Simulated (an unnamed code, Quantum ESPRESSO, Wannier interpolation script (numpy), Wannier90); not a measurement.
## honeycomb sheet of HgSe: topological class of the filled bands

Aim: the topological invariants of the filled bands of honeycomb sheet of HgSe with spin–orbit coupling.

Calculated with the unnamed code; PBE, plane waves, spinors with spin–orbit coupling.

This is a report of a sequence of runs, with most program output left out.

### Step 1. The structure

The cell holds 2 atoms: 1 Hg and 1 Se. Cell: a = 4.239 Å, b = 4.239 Å, c = 13.600 Å, α = 90.0°, β = 90.0°, γ = 120.0°. own sheet built from covalent radii, 13 A of vacuum; start for a relaxation. Vacuum lies along c.

 

### Step 2. Coarse relaxation

The built sheet is only a guess, so atoms and in-plane cell are relaxed first, cheaply: no spin–orbit coupling and a coarse mesh. The height of the cell is held.

Input file input.yaml:

```yaml
crystal:
  lattice:
    - [4.239245, 0.0, 0.0]
    - [-2.119623, 3.671294, 0.0]
    - [0.0, 0.0, 13.6]
  atoms:
    - { symbol: Hg, position: [0.33333333, 0.66666667, 0.52205882] }
    - { symbol: Se, position: [0.66666667, 0.33333333, 0.47794118] }
kpoints:
  mp_grid: { grid: [5, 5, 1] }
scf:
  occupations: { method: fermi_dirac, width: 0.05 }
  max_iter: 100
hamiltonian:
  xc: pbe
relax:
  adjacent_minimum: "off"
  f_tol: 0.05
  max_steps: 40
  cell: { fix: [c, alpha, beta] }
```

Started as:

```
> dft run input.yaml --threads 4 --pin off --max-ram 10240MiB --backend cpu --events-out ev --progress --plain --runs-dir out
```

Run time: 3.2 s. Hardware: 4 threads of Arm Neoverse V2, shared host; peak memory 0.46 GiB; 11 s of CPU time.

Step by step:

| step | energy less that of the first step (eV) | largest force component (eV/Å) | pressure (GPa) | volume (Å³) |
| --- | --- | --- | --- | --- |
| 1 | 0.0000 | 0.1738 | 1.51 | 211.66 |
| 2 | -0.1204 | 0.0654 | 0.17 | 228.63 |
| 3 | -0.1306 | 0.0337 | 0.01 | 234.07 |
| 4 | -0.1319 | 0.0046 | -0.02 | 235.91 |
| 5* | -0.1328 | 0.0047 | -0.03 | 235.91 |

Relaxation steps marked * repeat the geometry before them on a plane-wave basis chosen anew for their cell, so energy and pressure can jump there.

Forces are held to the 6 operations that the run works with; a distortion that breaks them can't arise in this run.

| cell as run | before | after | change |
| --- | --- | --- | --- |
| a (Å) | 4.239 | 4.475 | +5.6 % |
| b (Å) | 4.239 | 4.475 | +5.6 % |

The atoms that moved most (Å, along periodic axes as changes of fractional coordinates times the final cell, across vacuum about the mean position):

| atom | dx | dy | dz | length |
| --- | --- | --- | --- | --- |
| Hg1 | 0.000 | 0.000 | -0.130 | 0.130 |
| Se2 | 0.000 | 0.000 | 0.130 | 0.130 |

The relaxed structure:

```xyz
2
Lattice="4.4754 0.0000 0.0000 -2.2377 3.8759 0.0000 0.0000 0.0000 13.6000" Properties=species:S:1:pos:R:3
Hg    0.0000    2.5839    6.9696
Se    2.2377    1.2920    6.6304
```

### Step 3. Relaxation

A finer mesh and a tighter force limit carry the relaxation on; a new start also renews the basis for the changed cell.

Input file input.yaml:

```yaml
crystal:
  lattice:
    - [4.4754494771, 3.048e-07, 0.0]
    - [-2.2377250025, 3.8758527881, 0.0]
    - [0.0, 0.0, 13.6]
  atoms:
    - { symbol: Hg, position: [0.3333333333, 0.6666666667, 0.5124732563] }
    - { symbol: Se, position: [0.6666666667, 0.3333333333, 0.4875267437] }
kpoints:
  mp_grid: { grid: [6, 6, 1] }
scf:
  occupations: { method: fermi_dirac, width: 0.05 }
  max_iter: 100
hamiltonian:
  xc: pbe
relax:
  adjacent_minimum: "off"
  f_tol: 0.01
  max_steps: 60
  cell: { fix: [c, alpha, beta] }
```

Wall time 2.2 s (4 threads); peak memory 0.47 GiB.

The steps of the relaxation:

| step | energy less that of the first step (eV) | largest force component (eV/Å) | pressure (GPa) | volume (Å³) |
| --- | --- | --- | --- | --- |
| 1 | 0.0000 | 0.0040 | -0.05 | 235.91 |
| 2 | -0.0003 | 0.0057 | -0.01 | 235.14 |
| 3* | -0.0003 | 0.0057 | -0.01 | 235.14 |

Relaxation steps marked * repeat the geometry before them on a plane-wave basis chosen anew for their cell, so energy and pressure can jump there.

The run keeps the 6 symmetry operations that it works with, so distortions that break them were not tested.

| cell as run | before | after | change |
| --- | --- | --- | --- |
| a (Å) | 4.475 | 4.468 | -0.2 % |
| b (Å) | 4.475 | 4.468 | -0.2 % |

Final coordinates:

```
Hg Se
1.0
     4.46816    0.00000    0.00000
    -2.23408    3.86954    0.00000
     0.00000    0.00000   13.60000
Hg Se
1 1
Cartesian
  0.0000 2.5797 6.9733
  2.2341 1.2898 6.6267
```

The relaxations use PAW potentials, the runs below norm-conserving ones.

### Step 4. The state with spin–orbit coupling, the unnamed code

Spin–orbit coupling can change the order of the bands, so the run uses two-component states.

Input file input.yaml:

```yaml
crystal:
  lattice:
    - [4.4681599443, 3.043e-07, 0.0]
    - [-2.2340802357, 3.8695398678, 0.0]
    - [0.0, 0.0, 13.6]
  atoms:
    - { symbol: Hg, position: [0.3333333333, 0.6666666667, 0.5127456437] }
    - { symbol: Se, position: [0.6666666667, 0.3333333333, 0.4872543563] }
kpoints:
  mp_grid: { grid: [6, 6, 1] }
  band_path:
    path:
      - [0.0, 0.0, 0.0]
      - [0.5, 0.0, 0.0]
      - [0.3333333333, 0.3333333333, 0.0]
      - [0.0, 0.0, 0.0]
    npoints: 15
scf:
  occupations: { method: fermi_dirac, width: 0.05 }
  n_extra_bands: 4
  max_iter: 120
hamiltonian:
  xc: pbe
  pseudopotentials: { kind: nc_fr }
magnetization:
  noncollinear: true
  spin_orbit: true
basis:
  ecutwfc: 940.0
output:
  write_bands: true
  eigenvalues: true
checkpoint:
  write: ck
```

Wall time 46 s (4 threads); peak memory 2.3 GiB.

Read from the output:

| Item | Value |
| --- | --- |
| Fermi energy | -2.171 eV |
| gap, the smaller of mesh and path | 0.082 eV |

The run, held to time reversal, converged; its Fermi energy lies at -2.17 eV on this program's zero.

The cutoff lies under the one recommended for these potentials, to save time; total energies need not be converged at it.

### Step 5. Topological invariants

The run restarts from the converged density, follows the filled states over planes of the zone, and reads parities where the symmetry of the state allows it.

input.yaml, the sections that differ from step 4:

```yaml
kpoints:
  mp_grid: { grid: [6, 6, 1] }
checkpoint:
  read: ck
output:
  topological_invariants: true
# crystal, scf, hamiltonian, magnetization, basis: as in step 4
```

The job ended after 38 s (4 threads; peak memory 2.1 GiB).

Planes of the zone:

| normal | place | result |
| --- | --- | --- |
| b3 | centre | ν = 1 |

The Z₂ index is 1: the filled bands are those of a quantum spin Hall system, with protected edge states across the direct gap.

### Step 6. Outcome

```yaml
direct_gap_between_filled_and_empty_bands: open
z_index_of_the_sheet: 1
```

What this shows: The Z₂ index is 1: the filled bands are those of a quantum spin Hall system, with protected edge states across the direct gap. Semilocal functionals can invert narrow gaps falsely.

[Logs and program files are shortened in this print: banners, set-up blocks, solver, clock and traceback lines can be left out without a mark of their own.]

[Logs are printed without paths, hosts, clocks, repeated set-up lines and the standing remarks that a program may print on its own settings, such as how far it seeks lower states.]

[Hosts, paths, dates, database ids (printed as entryN), source tags and the programs' standing remarks are cut or masked in the printed files.]

[Where a cell is said to come from a database of computed structures, the database is the Materials Project.]

[Lattice constants of own cells that a recipe calls measured were typed without a cited source.]

[This study's Quantum ESPRESSO runs used version 7.5.]
